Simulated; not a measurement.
# GaSn (built on the sites of a database entry of AlSn): heat capacity C_V against temperature, fitted and tested on a withheld row

System: GaSn (built on the sites of a database entry of AlSn), 1 Ga and 1 Sn in the cell, space group P-6m2. Cell as run: a = 4.082, b = 4.082, c = 3.359 Å, angles 90.0, 90.0, 120.0°, 2 atoms. From the study “GaSn (built on the sites of a database entry of AlSn): phonons and vibrational spectra”.

Method: DFT PBEsol, scalar-relativistic, plane waves, norm-conserving pseudopotentials. Settings shared by all rows: cutoff 1088.46 eV, 10×10×12 k-mesh, 2×2×4 q-mesh, Methfessel-Paxton occupations, smearing width 0.15 eV. The q mesh stands for a supercell only 8.2 Å across, so branches between the solved wavevectors are rough. The phonon runs are without spin polarisation, although the cell has an odd electron count. Spin-orbit coupling is left out, which can matter for the heavy elements here. The starting cell was built on a prototype and not taken from a measurement, so the phase need not exist. These are harmonic frequencies at zero temperature: anharmonic shifts, linewidths and thermal expansion are left out.

Harmonic thermodynamic functions per atom, from the density of states. Interpolated from a 2×2×4 q mesh, rough between the solved points.

Computed values, one withheld:

| temperature (K) | heat capacity C_V (J/mol-atom/K) |
| --- | --- |
| 0 | 0.00 |
| 50 | 14.65 |
| 100 | 21.17 |
| 200 | 23.88 |
| 300 | 24.46 |
| 400 | 24.67 |
| 500 | 24.77 |
| 600 | 24.82 |
| 700 | 24.85 |
| 800 | 24.87 |
| 900 | 24.89 |
| 1000 | ? |

Q: Choose a law, fit it, and give the withheld heat capacity C_V (temperature = 1000 K).

**Law.** At high temperature the harmonic heat capacity approaches 3R as C_V = 3R (1 − Θ²/20T² + b/T⁴), a parabola in 1/T², with Θ the second-moment Debye temperature. Only rows above 0.85 × 3R are used. In symbols, C_V = c0 + c1 w + c2 w², w = 10⁴/T², with heat capacity C_V in J/mol-atom/K.

**Fit.** Least squares on 8 rows gives c0 = 24.9414, c1 = -4.3828 and c2 = 0.54743.

| temperature (K) | w | computed | fit | computed − fit |
| --- | --- | --- | --- | --- |
| 200 | 0.25 | 23.88 | 23.880 | 0.000 |
| 300 | 0.11111 | 24.46 | 24.461 | -0.001 |
| 400 | 0.0625 | 24.67 | 24.670 | 0.000 |
| 500 | 0.04 | 24.77 | 24.767 | 0.003 |
| 600 | 0.027778 | 24.82 | 24.820 | 0.000 |
| 700 | 0.020408 | 24.85 | 24.852 | -0.002 |
| 800 | 0.015625 | 24.87 | 24.873 | -0.003 |
| 900 | 0.012346 | 24.89 | 24.887 | 0.003 |

The intercept, 24.94, stands against 3R = 24.94 J/(mol K). From the linear term, Θ = √(−20 × 10⁴ c1 / c0) = 187 K.

**Prediction.** At temperature = 1000 K, w = 0.01, so the law predicts 24.898 J/mol-atom/K. The computed value is 24.90 J/mol-atom/K, within one unit of its last digit of the prediction. The row lies beyond the fitted rows, so this is an extrapolation. The miss is of the size of the rounding of the printed values.

Run time: 5 min on 8 threads of Arm Neoverse V1, shared host (DFPT phonons, PBEsol, GaSn, 2 atoms, k-mesh 10×10×12, cutoff 1088.5 eV, q-mesh 2×2×4).

[Hosts, paths, dates, database ids (printed as entryN), source tags and the programs' standing remarks are cut or masked in the printed files.]
